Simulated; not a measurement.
# Minibands of CdBr2/SnSe2 superlattices

How do the layer thicknesses change the gap of CdBr2/SnSe2? The crystals are CdBr2 1T layers and SnSe2 1T layers, on a common net of side 3.84 Å (-4.0 % and +0.0 % against typed lattice constants near PBE's). Layer spacings come from each crystal relaxed along the normal on that net, and the joins take the mean spacing. The stacks are then relaxed. The first steps treat the bulk crystals alone. r2SCAN has lattice constants of its own, so the true strain differs.

Program: an electronic-structure code. Level of theory: r2SCAN+D3(BJ) DFT, plane waves, PAW files, in the first sound run; inputs show where later runs differ. Results are calculated unless marked as measured.

## 1. Starting point

Symmetry: P-3m1, No. 164, trigonal system. The conventional cell has a = 3.840 Å, b = 3.840 Å, c = 6.270 Å, α = 90.00°, β = 90.00°, γ = 120.00°. Nearest to Br lie 3 Cd at 2.71 Å. Nearest to Cd lie 6 Br at 2.71 Å. Farther neighbours and most contacts between anions are not listed.

As a file:

```cif
data_structure
_symmetry_space_group_name_H-M 'P 1'
_symmetry_Int_Tables_number 1
_cell_length_a 3.8400
_cell_length_b 3.8400
_cell_length_c 6.2700
_cell_angle_alpha 90.000
_cell_angle_beta 90.000
_cell_angle_gamma 120.000
_cell_volume 80.07
loop_
_atom_site_label
_atom_site_type_symbol
_atom_site_fract_x
_atom_site_fract_y
_atom_site_fract_z
_atom_site_occupancy
Br1 Br 0.33333 0.66667 0.00000 1
Cd2 Cd 0.00000 0.00000 0.24721 1
Br3 Br 0.66667 0.33333 0.49442 1
```

## 2. Relaxing along the normal, strain -0.04, crystal CdBr2 1T layers

The crystal is held to the common net and relaxed along the normal.

input.yaml

```yaml
crystal:
  lattice:
    - [3.84, 0.0, 0.0]
    - [-1.92, 3.3255375505, 0.0]
    - [0.0, 0.0, 6.27]
  atoms:
    - { symbol: Br, position: [0.3333333333, 0.6666666667, 0.0] }
    - { symbol: Cd, position: [0.0, 0.0, 0.2472089314] }
    - { symbol: Br, position: [0.6666666667, 0.3333333333, 0.4944178628] }
kpoints:
  mp_grid: { grid: [8, 8, 4] }
scf:
  occupations: { method: fixed }
  max_iter: 120
hamiltonian:
  xc: r2scan
  dispersion: d3bj
output: {}
relax:
  f_tol: 0.01
  max_steps: 40
  cell: { fix: [a, b, angles] }
```

Run with:

```sh
> dft run input.yaml --threads 4 --pin off --max-ram 10240MiB --backend cpu --events-out ev --progress --plain --runs-dir out
```

Numbers of over 12 decimals in the logs are rounded to 6 here.

The log of the run:

```text
Warning: the engine holds no damping parameters fitted to this dispersion correction and functional, so the run takes those fitted to r2scan beside the three-body term, which d3bj leaves out (hamiltonian.dispersion, under Limitations)
Engine: dft, x86_64-unknown-linux-gnu
Pseudopotentials: kind: paw
Pseudopotential: Br, paw, valence charge 7, recommended cutoff 500 eV (meta_gga), Br.paw
Pseudopotential: Cd, paw, valence charge 20, recommended cutoff 500 eV (meta_gga), Cd.paw
Functional definition: r2SCAN
  parameter k0 = 0.174
  parameter k1 = 0.065
  parameter a1 = 4.9479
  exchange = r2scan_x(k0 = k0, k1 = k1, a1 = a1)
  correlation = r2scan_c
Crystal: 3 atoms, lattice volume = 80.068 Å³
Basis set: ecut = 500 eV, 1985 PW (Γ), exchange–correlation on 120×120×192 points (64 copies of the dense FFT grid, shifted against one another)
Bands: 21, of which v1, the nominal top of the filled ones, is band 17 counted from 1 (16 counted from 0)
Symmetry: 12 space group operations
Space group: P-3m1 (ITA 164), of the structure as read, at distance tolerance 4.3e-5 Å
k-points: 35 of 256
Non-local potential: Br, projectors of the file, l = 0: 2, l = 1: 2, l = 2: 2
Non-local potential: Cd, projectors of the file, l = 0: 3, l = 1: 2, l = 2: 2, l = 3: 1
PAW form: soft (Blöchl's): semilocal exchange-correlation on the pseudo side does not see the compensation charge
PAW frozen core: Br, regenerated for the run's functional (the file was generated under x = pbe(κ = 0.804, μ = 0.219515), c = pbe(β = 0.066725))
PAW frozen core: Cd, regenerated for the run's functional (the file was generated under x = pbe(κ = 0.804, μ = 0.219515), c = pbe(β = 0.066725))
PAW one-centre angular grid: Br, 302 points (default); XC on 160 Gauss nodes
PAW one-centre angular grid: Cd, 590 points (default); XC on 160 Gauss nodes
Initial density: superposition of atomic densities (neutral atoms: chi_scale 0, normalization atom), corrected by the library's trained network
Initial wavefunctions: pseudopotential atomic-orbital guess
Functional: x = r2scan, c = r2scan; τ floored in thin density (d = 2e-4 eV/Å³)
SCF iter   1: F=—  HF=-13857.356239 eV  |F-HF|=—  |Δ(HF+E_count)|=         —  Δρ=5.02e-3  dr2=2.17e-2  dr2_τ=2.07e-2  ethr=1.77e-3  ⟨swp⟩=5.3  Hψ=3007  notcnv=0  defer=70
preconditioner: auto → Resta (q_TF=auto, 2.365 Å⁻¹)  ε∞=3.6  [insulator: Δε(μ)=3.796 eV  Ē_g=13.225 eV  n_scr=22 (ndim 8)  ℏωp=21.2 eV  f_vac=0.075  ε∞_Penn≈3.6]
SCF iter   2: F=—  HF=-13857.370935 eV  |F-HF|=—  |Δ(HF+E_count)|=   1.47e-2  Δρ=2.84e-3  dr2=6.07e-3  dr2_τ=6.09e-4  ethr=6.37e-5  ⟨swp⟩=2.1  Hψ=1462  notcnv=0  defer=70
SCF iter   3: F=—  HF=-13857.371607 eV  |F-HF|=—  |Δ(HF+E_count)|=   6.72e-4  Δρ=3.17e-4  dr2=5.77e-5  dr2_τ=6.05e-6  ethr=1.78e-5  ⟨swp⟩=2.3  Hψ=1133  notcnv=0  defer=70
SCF iter   4: F=—  HF=-13857.371663 eV  |F-HF|=—  |Δ(HF+E_count)|=   5.61e-5  Δρ=9.81e-5  dr2=6.60e-6  dr2_τ=4.90e-7  ethr=1.70e-7  ⟨swp⟩=2.4  Hψ=1347  notcnv=0  defer=70
SCF iter   5: F=—  HF=-13857.371664 eV  |F-HF|=—  |Δ(HF+E_count)|=   7.50e-7  Δρ=3.14e-5  dr2=6.61e-7  dr2_τ=3.96e-8  ethr=1.94e-8  ⟨swp⟩=2.2  Hψ=1226  notcnv=0  defer=70
SCF iter   6: F=-13857.371665 eV  HF=-13857.371665 eV  |F-HF|=1.29e-8  |Δ(HF+E_count)|=   3.14e-7  Δρ=6.64e-6  dr2=2.62e-8  dr2_τ=8.82e-9  ethr=2.94e-10  ⟨swp⟩=5.0  Hψ=2973  notcnv=0
SCF 1 converged in 6 iterations: F = -13857.371665 eV  dr2 = 2.62e-8
  greatest PAW one-centre occupation: 1.002 electrons in one spin orbital (limit 2), on the Cd atom at site 1 (counted from 0), in its partial waves of l = 1
relax step   1: F+E_penalty+E_count = -13857.37166454 eV  Δ(F+E_penalty+E_count) = +0.000e0 eV  max|allowed force component| = 5.839e-1 eV/Å  Δτ_max = 0.0000 Å  P = +4.805 GPa  Ω = 80.068 Å³  fix = [a, b, alpha, beta, gamma]  reactions: a +5.246, b +5.246 GPa  (6 SCF iters, dr2 threshold 1.00e-7 eV, accepted)
Crystal: 3 atoms, lattice volume = 80.958 Å³
Basis set: ecut = 500 eV, 2033 PW (Γ), exchange–correlation on 120×120×192 points (64 copies of the dense FFT grid, shifted against one another)
Initial density: handed on by an earlier stage of this run
Initial wavefunctions: those handed on with the density
iter 1 solved again at ethr=7.94e-5 eV; its pass at ethr=3.10e-3 eV (dr2=2.70e-2 eV) is discarded
SCF iter   1: F=—  HF=-13857.257130 eV  |F-HF|=—  |Δ(HF+E_count)|=         —  Δρ=5.61e-3  dr2=2.93e-2  dr2_τ=4.64e-1  ethr=7.94e-5  ⟨swp⟩=2.0  Hψ=3823  notcnv=0  defer=33
automatic band count: iteration 1 solves 20 bands in place of 21: the levels show a gap, and the empty bands left out lie too high to hold charge; the band table lists the bands solved (type scf.n_extra_bands for more)
preconditioner: auto → Resta (q_TF=auto, 2.361 Å⁻¹)  ε∞=4.1  [insulator: Δε(μ)=2.920 eV  Ē_g=11.991 eV  n_scr=22 (ndim 8)  ℏωp=21.0 eV  f_vac=0.030  ε∞_Penn≈4.1]
SCF iter   2: F=—  HF=-13857.316453 eV  |F-HF|=—  |Δ(HF+E_count)|=   5.93e-2  Δρ=3.13e-3  dr2=1.72e-2  dr2_τ=1.10e-4  ethr=7.94e-5  ⟨swp⟩=3.0  Hψ=1311  notcnv=0  defer=35
SCF iter   3: F=—  HF=-13857.315236 eV  |F-HF|=—  |Δ(HF+E_count)|=   1.22e-3  Δρ=1.61e-3  dr2=5.83e-3  dr2_τ=3.51e-4  ethr=5.04e-5  ⟨swp⟩=3.0  Hψ=1233  notcnv=0  defer=35
SCF iter   4: F=—  HF=-13857.314185 eV  |F-HF|=—  |Δ(HF+E_count)|=   1.05e-3  Δρ=7.47e-4  dr2=1.15e-3  dr2_τ=2.01e-5  ethr=1.71e-5  ⟨swp⟩=2.1  Hψ=970  notcnv=0  defer=35
SCF iter   5: F=—  HF=-13857.314060 eV  |F-HF|=—  |Δ(HF+E_count)|=   1.25e-4  Δρ=1.25e-4  dr2=1.79e-5  dr2_τ=1.21e-6  ethr=3.37e-6  ⟨swp⟩=2.1  Hψ=1026  notcnv=0  defer=35
SCF iter   6: F=—  HF=-13857.314093 eV  |F-HF|=—  |Δ(HF+E_count)|=   3.25e-5  Δρ=5.30e-5  dr2=3.24e-6  dr2_τ=9.55e-8  ethr=5.25e-8  ⟨swp⟩=2.2  Hψ=1227  notcnv=0  defer=3
SCF iter   7: F=-13857.314092 eV  HF=-13857.314092 eV  |F-HF|=1.19e-7  |Δ(HF+E_count)|=   8.16e-8  Δρ=1.41e-5  dr2=2.62e-7  dr2_τ=3.86e-9  ethr=8.82e-10  ⟨swp⟩=3.5  Hψ=3023  notcnv=0
SCF 2 converged in 7 iterations: F = -13857.314092 eV  dr2 = 2.62e-7
relax step   2: F+E_penalty+E_count = -13857.31409235 eV  Δ(F+E_penalty+E_count) = +5.757e-2 eV  max|allowed force component| = 8.574e-1 eV/Å  Δτ_max = 0.1804 Å  P = -0.539 GPa  Ω = 80.958 Å³  energy of the carried Pulay correction = -2.414e-4 eV  fix = [a, b, alpha, beta, gamma]  (7 SCF iters, dr2 threshold 3.00e-7 eV, rejected (line search))
Crystal: 3 atoms, lattice volume = 81.851 Å³
Basis set: ecut = 500 eV, 2057 PW (Γ), exchange–correlation on 120×120×192 points (64 copies of the dense FFT grid, shifted against one another)
iter 1 solved again at ethr=4.53e-5 eV; its pass at ethr=3.10e-3 eV (dr2=1.54e-2 eV) is discarded
SCF iter   1: F=—  HF=-13857.251464 eV  |F-HF|=—  |Δ(HF+E_count)|=         —  Δρ=3.77e-3  dr2=1.49e-2  dr2_τ=2.54e-1  ethr=4.53e-5  ⟨swp⟩=1.5  Hψ=3706  notcnv=0  defer=35
automatic band count: iteration 1 solves 20 bands in place of 21: the levels show a gap, and the empty bands left out lie too high to hold charge; the band table lists the bands solved (type scf.n_extra_bands for more)
preconditioner: auto → Resta (q_TF=auto, 2.357 Å⁻¹)  ε∞=3.9  [insulator: Δε(μ)=3.470 eV  Ē_g=12.339 eV  n_scr=22 (ndim 8)  ℏωp=20.9 eV  f_vac=0.078  ε∞_Penn≈3.9]
SCF iter   2: F=—  HF=-13857.423453 eV  |F-HF|=—  |Δ(HF+E_count)|=   1.72e-1  Δρ=2.20e-3  dr2=7.67e-3  dr2_τ=1.58e-4  ethr=4.38e-5  ⟨swp⟩=3.0  Hψ=1301  notcnv=0  defer=35
SCF iter   3: F=—  HF=-13857.422203 eV  |F-HF|=—  |Δ(HF+E_count)|=   1.25e-3  Δρ=8.01e-4  dr2=1.07e-3  dr2_τ=4.42e-5  ethr=2.26e-5  ⟨swp⟩=3.0  Hψ=1183  notcnv=0  defer=35
SCF iter   4: F=—  HF=-13857.422289 eV  |F-HF|=—  |Δ(HF+E_count)|=   8.55e-5  Δρ=2.88e-4  dr2=8.58e-5  dr2_τ=2.16e-6  ethr=3.15e-6  ⟨swp⟩=2.0  Hψ=984  notcnv=0  defer=35
SCF iter   5: F=—  HF=-13857.422352 eV  |F-HF|=—  |Δ(HF+E_count)|=   6.28e-5  Δρ=8.61e-5  dr2=6.04e-6  dr2_τ=3.14e-7  ethr=2.52e-7  ⟨swp⟩=2.4  Hψ=1126  notcnv=0  defer=35
SCF iter   6: F=—  HF=-13857.422342 eV  |F-HF|=—  |Δ(HF+E_count)|=   9.49e-6  Δρ=2.58e-5  dr2=4.94e-7  dr2_τ=2.29e-8  ethr=1.78e-8  ⟨swp⟩=2.1  Hψ=1125  notcnv=0  defer=2
SCF iter   7: F=—  HF=-13857.422362 eV  |F-HF|=—  |Δ(HF+E_count)|=   1.96e-5  Δρ=6.73e-6  dr2=4.09e-8  dr2_τ=1.51e-9  ethr=1.45e-9  ⟨swp⟩=2.4  Hψ=1230  notcnv=0  defer=1
SCF iter   8: F=—  HF=-13857.422362 eV  |F-HF|=—  |Δ(HF+E_count)|=   6.91e-9  Δρ=1.17e-6  dr2=1.77e-9  dr2_τ=5.22e-11  ethr=1.20e-10  ⟨swp⟩=2.1  Hψ=1137  notcnv=0  defer=1
SCF iter   9: F=—  HF=-13857.422362 eV  |F-HF|=—  |Δ(HF+E_count)|=  8.15e-10  Δρ=2.36e-7  dr2=1.10e-10  dr2_τ=1.12e-12  ethr=5.19e-12  ⟨swp⟩=2.2  Hψ=1086  notcnv=0  defer=1
SCF iter  10: F=-13857.422362 eV  HF=-13857.422362 eV  |F-HF|=1.82e-12  |Δ(HF+E_count)|=  4.37e-11  Δρ=3.21e-8  dr2=6.24e-13  dr2_τ=1.40e-13  ethr=1.00e-12  ⟨swp⟩=7.0  Hψ=3708  notcnv=0
SCF 3 converged in 10 iterations: F = -13857.422362 eV  dr2 = 6.24e-13
relax step   3: F+E_penalty+E_count = -13857.42236178 eV  Δ(F+E_penalty+E_count) = -5.070e-2 eV  max|allowed force component| = 1.215e-2 eV/Å  Δτ_max = 0.0490 Å  P = +1.999 GPa  Ω = 81.851 Å³  energy of the carried Pulay correction = -4.810e-4 eV  fix = [a, b, alpha, beta, gamma]  reactions: a +2.832, b +2.832 GPa  (10 SCF iters, accepted)
[...]
relax step   4: F+E_penalty+E_count = -13857.42339013 eV  Δ(F+E_penalty+E_count) = -1.028e-3 eV  max|allowed force component| = 6.775e-3 eV/Å  Δτ_max = 0.0130 Å  P = +1.831 GPa  Ω = 82.651 Å³  energy of the carried Pulay correction = -6.934e-4 eV  fix = [a, b, alpha, beta, gamma]  reactions: a +2.711, b +2.711 GPa  (5 SCF iters, dr2 threshold 2.76e-7 eV, accepted)
[...]
relax step   5: F+E_penalty+E_count = -13857.42342710 eV  Δ(F+E_penalty+E_count) = -3.698e-5 eV  max|allowed force component| = 7.447e-4 eV/Å  Δτ_max = 0.0054 Å  P = +1.793 GPa  Ω = 82.943 Å³  energy of the carried Pulay correction = -7.704e-4 eV  fix = [a, b, alpha, beta, gamma]  reactions: a +2.685, b +2.685 GPa  (6 SCF iters, dr2 threshold 1.25e-8 eV, accepted)
Initial wavefunctions: pseudopotential atomic-orbital guess (no wavefunctions were taken with the density)
iter 1 solved again at ethr=2.97e-7 eV; its pass at ethr=3.10e-3 eV (dr2=1.01e-4 eV) is discarded
SCF iter   1: F=—  HF=-13857.424332 eV  |F-HF|=—  |Δ(HF+E_count)|=         —  Δρ=6.93e-5  dr2=4.96e-7  dr2_τ=5.58e-6  ethr=2.97e-7  ⟨swp⟩=4.0  Hψ=5311  notcnv=0  defer=70
preconditioner: auto → Resta (q_TF=auto, 2.351 Å⁻¹)  ε∞=3.6  [insulator: Δε(μ)=3.513 eV  Ē_g=12.981 eV  n_scr=22 (ndim 8)  ℏωp=20.8 eV  f_vac=0.080  ε∞_Penn≈3.6]
SCF iter   2: F=—  HF=-13857.424341 eV  |F-HF|=—  |Δ(HF+E_count)|=   8.78e-6  Δρ=3.51e-5  dr2=1.28e-7  dr2_τ=2.34e-7  ethr=1.46e-9  ⟨swp⟩=2.1  Hψ=1342  notcnv=0  defer=70
SCF iter   3: F=—  HF=-13857.424341 eV  |F-HF|=—  |Δ(HF+E_count)|=   4.07e-7  Δρ=4.07e-6  dr2=2.28e-9  dr2_τ=3.74e-9  ethr=3.76e-10  ⟨swp⟩=2.0  Hψ=1294  notcnv=0  defer=70
SCF iter   4: F=—  HF=-13857.424341 eV  |F-HF|=—  |Δ(HF+E_count)|=   6.16e-9  Δρ=5.52e-7  dr2=6.38e-11  dr2_τ=4.06e-11  ethr=6.72e-12  ⟨swp⟩=2.0  Hψ=1328  notcnv=0  defer=70
SCF iter   5: F=-13857.424341 eV  HF=-13857.424341 eV  |F-HF|=1.09e-11  |Δ(HF+E_count)|=  1.86e-10  Δρ=1.67e-7  dr2=1.87e-11  dr2_τ=3.55e-12  ethr=1.00e-12  ⟨swp⟩=7.1  Hψ=3991  notcnv=0
SCF 6 converged in 5 iterations: F = -13857.424341 eV  dr2 = 1.87e-11
relax step   6: F+E_penalty+E_count = -13857.42434109 eV  Δ(F+E_penalty+E_count) = -9.140e-4 eV  max|allowed force component| = 6.287e-4 eV/Å  Δτ_max = 0.0000 Å  P = +1.801 GPa  Ω = 82.943 Å³  fix = [a, b, alpha, beta, gamma]  reactions: a +2.690, b +2.690 GPa  stress off target by 2.35e-2 GPa on what of the cell is left free  SCF on the basis re-selected at this cell (its energy is not comparable with the rows above)  (5 SCF iters)
basis re-selected at this cell: Δ(F+E_penalty+E_count) = -9.140e-4 eV, ΔP = +0.008 GPa vs the last step (what re-selecting the basis moved, of the pressure what is left beyond the Pulay correction that the steps carried, after the strain that the cell walked since its last selection, with what the two solves' SCF thresholds leave and, on support functions, any second-order correction that the steps lacked; it is no m [...]
SCF converged after 5 iterations
Free energy (F): -13857.424341 eV
Harris-Foulkes:  -13857.424341 eV  (|F-HF|=1.09e-11)
Internal energy: -13857.424341 eV  (E = F + TS)
E sigma→0 (E₀):  -13857.424341 eV
Fermi energy:    4.492404 eV
--- Per-component energies (eV) ---
  E_band       = -585.973973
  E_kinetic    = 774.444953
  E_local      = -5219.625154  (includes V_loc(G=0)·N_el)
  E_nonlocal   = 176.559689
  E_hartree    = 2356.978402
  E_xc         = -669.774768
  E_vxc        = -474.131260  (∫ρ·V_xc dr)
  E_paw        = -8648.469363  (= ΣΔE_a)
  E_vpaw       = -585.500534  (= ΣTr[D̂ρ^β])
  E_aug_tail   = 0.000006  (compensation charges beyond the density's cutoff)
  E_vtau       = 28.321185  (kinetic-family band-sum trace: ∫τ·v_τ [+ j·A + Jᵃ·Aᵃ] dr)
  E_ewald      = -2626.249375
  E_disp       = -0.407574  (pairwise vdW)
  E_core_change = -0.881158  (= ΣΔE_core)
  E_smearing   = -0.000000  (= −TS)
  E_closure    = 0.000000  (closes the sum)
  Σ components = -13857.424341   (vs F -13857.424341, Δ=0.00e0)
--- Forces (eV/Å), atoms counted from 1 ---
  atom   1  Br     0.00000000     0.00000000     0.00062868
  atom   2  Cd     0.00000000     0.00000000     0.00000000
  atom   3  Br     0.00000000    -0.00000000    -0.00062868
  max |Σ_I F_I| component: 1.85e-17 eV/Å
--- Stress (GPa, compression-positive) ---
        2.689567      -0.000000       0.000000
       -0.000000       2.689567       0.000000
        0.000000       0.000000       0.023454
  P = ⅓ Tr σ = 1.8009 GPa (18.009 kbar)
--- Relaxed structure (5 steps of the walk, 4 accepted, 1 SCFs on fresh bases) ---
  F+E_penalty+E_count = -13857.42434109 eV   max|allowed force component| = 6.287e-4 eV/Å   (the final SCF, on the basis selected at the relaxed cell)
  cell:  # Å, volume = 82.9430 Å³
    - [3.840000, 0, 0]
    - [-1.920000, 3.325538, 0]
    - [0, 0, 6.495111]
  atoms:
    - { symbol: Br, position: [0.333333, 0.666667, -0.0048957] }
    - { symbol: Cd, position: [0, 0, 0.2472089314] }
    - { symbol: Br, position: [0.666667, 0.333333, 0.499314] }
```

Wall time 4.5 s (4 threads of AMD EPYC 9R45, shared host); peak memory 0.68 GiB; 16 s of CPU time.

Step by step:

```csv
step,energy less that of the first step (eV),largest force component (eV/Å),pressure (GPa),volume (Å³)
1,0.0000,0.5839,4.80,80.07
2,0.0576,0.8574,-0.54,80.96
3,-0.0507,0.0122,2.00,81.85
4,-0.0517,0.0068,1.83,82.65
5,-0.0518,0.0007,1.79,82.94
6*,-0.0527,0.0006,1.80,82.94
```

Relaxation steps marked * repeat the geometry before them on a plane-wave basis chosen anew for their cell, so energy and pressure can jump there. Relaxation step 2 was tried and not accepted.

Forces are held to the 12 operations that the run works with; a distortion that breaks them can't arise in this run.

```csv
"conventional cell, symmetrised",before,after,change
a (Å),3.840,3.840,-0.0 %
b (Å),3.840,3.840,-0.0 %
c (Å),6.270,6.495,+3.6 %
volume (Å³/atom),26.69,27.65,+3.6 %
```

The atoms that moved most (Å, as changes of fractional coordinates times the final cell):

```csv
atom,dx,dy,dz,length
Br1,0.000,0.000,-0.032,0.032
Br3,0.000,0.000,0.032,0.032
```

Final coordinates:

```xyz
3
Lattice="3.8400 0.0000 0.0000 -1.9200 3.3255 0.0000 0.0000 0.0000 6.4951" Properties=species:S:1:pos:R:3 pbc="T T T"
Br    0.0000    2.2170   -0.0318
Cd    0.0000    0.0000    1.6056
Br    1.9200    1.1085    3.2431
```

Numbers from this step:

| Item | Value |
| --- | --- |
| free energy | -13857.4243 eV |
| Fermi energy | 4.492 eV |
| pressure | 1.801 GPa |

The relaxation ends with a largest force component of 6.3e-4 eV/Å.

## 3. Band edges, strain -0.04, crystal CdBr2 1T layers

This step: r2SCAN DFT, plane waves, PAW files.

The band edges of this cell are searched, off the mesh as well.

input.yaml

```yaml
crystal:
  lattice:
    - [3.84, 0.0, 0.0]
    - [-1.92, 3.3255375505, 0.0]
    - [0.0, 0.0, 6.4951110579]
  atoms:
    - { symbol: Br, position: [0.3333333333, 0.6666666667, -0.0048957019] }
    - { symbol: Cd, position: [0.0, 0.0, 0.2472089314] }
    - { symbol: Br, position: [0.6666666667, 0.3333333333, 0.4993135647] }
kpoints:
  mp_grid: { grid: [8, 8, 4] }
  band_path: { path: [VBM, CBM], npoints: 24 }
scf:
  occupations: { method: fixed }
  max_iter: 120
hamiltonian:
  xc: r2scan
output:
  eigenvalues: true
checkpoint:
  write: CdBr2.run
  compress: false
  write_wavefunctions: false
```

The log of the run:

```text
[...]
Crystal: 3 atoms, lattice volume = 82.943 Å³
Basis set: ecut = 500 eV, 2057 PW (Γ), exchange–correlation on 120×120×192 points (64 copies of the dense FFT grid, shifted against one another)
Bands: 21, of which v1, the nominal top of the filled ones, is band 17 counted from 1 (16 counted from 0)
Symmetry: 12 space group operations
[...]
k-points: 35 of 256
[...]
SCF iter   1: F=—  HF=-13857.005917 eV  |F-HF|=—  |Δ(HF+E_count)|=         —  Δρ=5.06e-3  dr2=2.64e-2  dr2_τ=2.00e-2  ethr=1.77e-3  ⟨swp⟩=5.3  Hψ=3009  notcnv=0  defer=70
[...]
SCF iter   6: F=-13857.016767 eV  HF=-13857.016767 eV  |F-HF|=6.42e-9  |Δ(HF+E_count)|=   6.13e-8  Δρ=3.59e-6  dr2=9.70e-9  dr2_τ=1.53e-9  ethr=2.94e-10  ⟨swp⟩=6.0  Hψ=2672  notcnv=0
SCF 1 converged in 6 iterations: F = -13857.016767 eV  dr2 = 9.70e-9
[...]
NSCF: frozen V_eff on 34 k-points
[...]
SCF converged after 6 iterations
Free energy (F): -13857.016767 eV
[...]
Internal energy: -13857.016767 eV  (E = F + TS)
E sigma→0 (E₀):  -13857.016767 eV
Fermi energy:    4.492416 eV
[...]
--- Band table (eV; the first three rows and the last of 35) ---
  k-point 0: bands = [... 13 lower, 4.0401, 4.0401, 4.3772, 4.3772, 8.0055, 10.6785, 13.7213, 13.7213]
  k-point 1: bands = [... 13 lower, 3.9844, 3.9844, 4.4410, 4.4410, 8.6220, 10.6761, 13.6345, 13.6345]
  k-point 2: bands = [... 13 lower, 3.9411, 3.9411, 4.4924, 4.4924, 9.2712, 10.6023, 13.5537, 13.5537]
  k-point 34: bands = [... 13 lower, 1.9892, 2.2868, 3.9736, 4.0731, 9.4644, 11.4763, 11.9551, 14.0983]
```

The job ended after 1.9 s (4 threads; peak memory 0.6 GiB; 6.6 s of CPU time).

This step gave:

| Property | Result |
| --- | --- |
| free energy | -13857.0168 eV |
| gap on the k-mesh | 3.513 eV |
| gap on path | 3.513 eV, by band count; negative where bands overlap |
| edge places on path | 0, 0.4837 1/A along the path |

Electronic bands along the path, in eV, zero at the Fermi level (highest filled level under fixed occupations); v1 is the highest filled band, c1 the lowest empty one:

```csv
point,v4,v3,v2,v1,c1,c2
VBM,-0.55,-0.55,0.00,0.00,4.78,6.11
halfway,-0.51,-0.51,-0.05,-0.05,4.13,6.18
CBM,-0.45,-0.45,-0.12,-0.12,3.51,6.19
```

The searched edges give 3.51 eV, as on the mesh.

(Continued in part 2 of 5.)

[Logs are printed without paths, hosts, clocks, repeated set-up lines and the standing remarks that a program may print on its own settings, such as how far it seeks lower states.]

[Hosts, paths, dates, database ids (printed as entryN), source tags and the programs' standing remarks are cut or masked in the printed files.]
